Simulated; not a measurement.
Entries from a set of simulations; values are calculated unless marked as measured.

```
! title: Electron–phonon scattering in SrAgB in the AlB2 type
! method: DFT PBE, scalar-relativistic, plane waves, PAW; PAW set soft_1
! program: unnamed code
! settings of one run: cutoff 420 eV, 9×9×6 k-mesh, Methfessel-Paxton occupations, smearing width 0.2 eV, 12×12×12 scattering mesh, 3×3×2 q-mesh, PAW set soft 1
! cost: 9 runs, 17 min in all on 4 threads of Intel Xeon Platinum 8488C (Sapphire Rapids), shared host (the runs of this entry)
! notes: The structure was built from a prototype and need not be the compound’s stable phase. The program’s warnings: phonon interpolation lacks quadrupole term. The resistivity is not converged: the component that moves most changes by 18 % between the two finest meshes at 300 K. The structure is a hand-built model. At 800 K the mean free path from ρℓ/ρ falls to about 0.48 nm in the direction where it is shortest, a few atomic spacings, where real metals begin to saturate below the Boltzmann values. In the run quoted no mode is imaginary at the wavevectors of the 3×3×2 mesh; wavevectors off that mesh are interpolated. [rest of the remark cut]
! run: PBE, q 3×3×2, k 9×9×6, scattering 12×12×12
! coupling constant λ: 1.05
! log mean phonon energy ħω_log: 15.2 meV
! states at the Fermi level: 1.36 states/eV/spin/cell
! resistivity at 300 K: 38.0, 38.0, 121 μΩ cm (xx, yy, zz)
! Drude plasma energy: 6.04, 6.04, 3.08 eV (xx, yy, zz)
! resistivity times mean free path: 8.83, 8.83, 15.7 × 10⁻¹⁶ Ω m² (xx, yy, zz)
! Hall coefficient at 300 K: 21, 21, 17 (field along x, y, z) × 10⁻¹¹ m³/C
! change between its two finest scattering meshes: λ 22 %, resistivity at 300 K 18 %
! time of that run: 6.1 min
CELL_PARAMETERS angstrom
4.01899 0.00000 0.00000
-2.00949 3.48055 0.00000
0.00000 0.00000 4.51016
ATOMIC_POSITIONS crystal
Sr 0.00000 0.00000 0.00000
B 0.33333 0.66667 0.50000
Ag 0.66667 0.33333 0.50000
```

[Logs are printed without paths, hosts, clocks, repeated set-up lines and the standing remarks that a program may print on its own settings, such as how far it seeks lower states.]

[Hosts, paths, dates, database ids (printed as entryN), source tags and the programs' standing remarks are cut or masked in the printed files.]
